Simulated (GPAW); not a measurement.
```
Screening of a field by Ga2SSe monolayer
1.0
     3.73316    0.00000    0.00000
    -1.86658    3.23301    0.00000
     0.00000    0.00000   18.74850
Se Ga S
1 2 1
Direct
  0.33333 0.66667 0.37336
  0.00000 0.00000 0.43841
  0.00000 0.00000 0.57049
  0.33333 0.66667 0.62664
# method: GPAW, PAW setups; slab in vacuum (and 2 further levels or steps)
# program: GPAW 26.7.0
# settings of one run: mode pw, cutoff 400 eV, PBE, k mesh (9, 9), fermi-dirac smearing, smearing width 0.05 eV, nbands 200, dipole on, probe 4.8 Å, vac 7 Å
# cost: 10 runs, 12 min in all on 1 thread of Arm Neoverse V2, shared host (the runs of this entry)
# notes: The levels nearest the Fermi level on the mesh lie 2.02 eV apart, so the slab is gapped there: the smearing puts the Fermi level inside the gap, and from either face the ionisation energy is the work function plus 1.1 eV. Both are Kohn-Sham levels on the mesh, and semilocal gaps are too small, so the affinity tends to come out too large and the ionisation energy too small. The relaxation of atoms and cell ran in a fully periodic cell without the dipole layer, so the atoms of this polar layer felt a small spurious field. The layer’s cell and atoms come from the relaxation; spin-orbit coupling and temperature are left out.
# work function, upper and lower face (Fermi level placed in the gap by the smearing): 5.128 and 4.847 eV
# ionisation energy from the upper face (highest filled level on the mesh): 6.20 eV
# electron affinity from the upper face (lowest empty Kohn-Sham level on the mesh): 4.18 eV
# dipole along the normal: -0.0189 e Å
# induced dipole per field: 0.438 e Å per V/Å
# out-of-plane polarisability per area, α/(ε0 A): 6.57 Å
```

[Logs are printed without paths, hosts, clocks, repeated set-up lines and the standing remarks that a program may print on its own settings, such as how far it seeks lower states.]

[Hosts, paths, dates, database ids (printed as entryN), source tags and the programs' standing remarks are cut or masked in the printed files.]
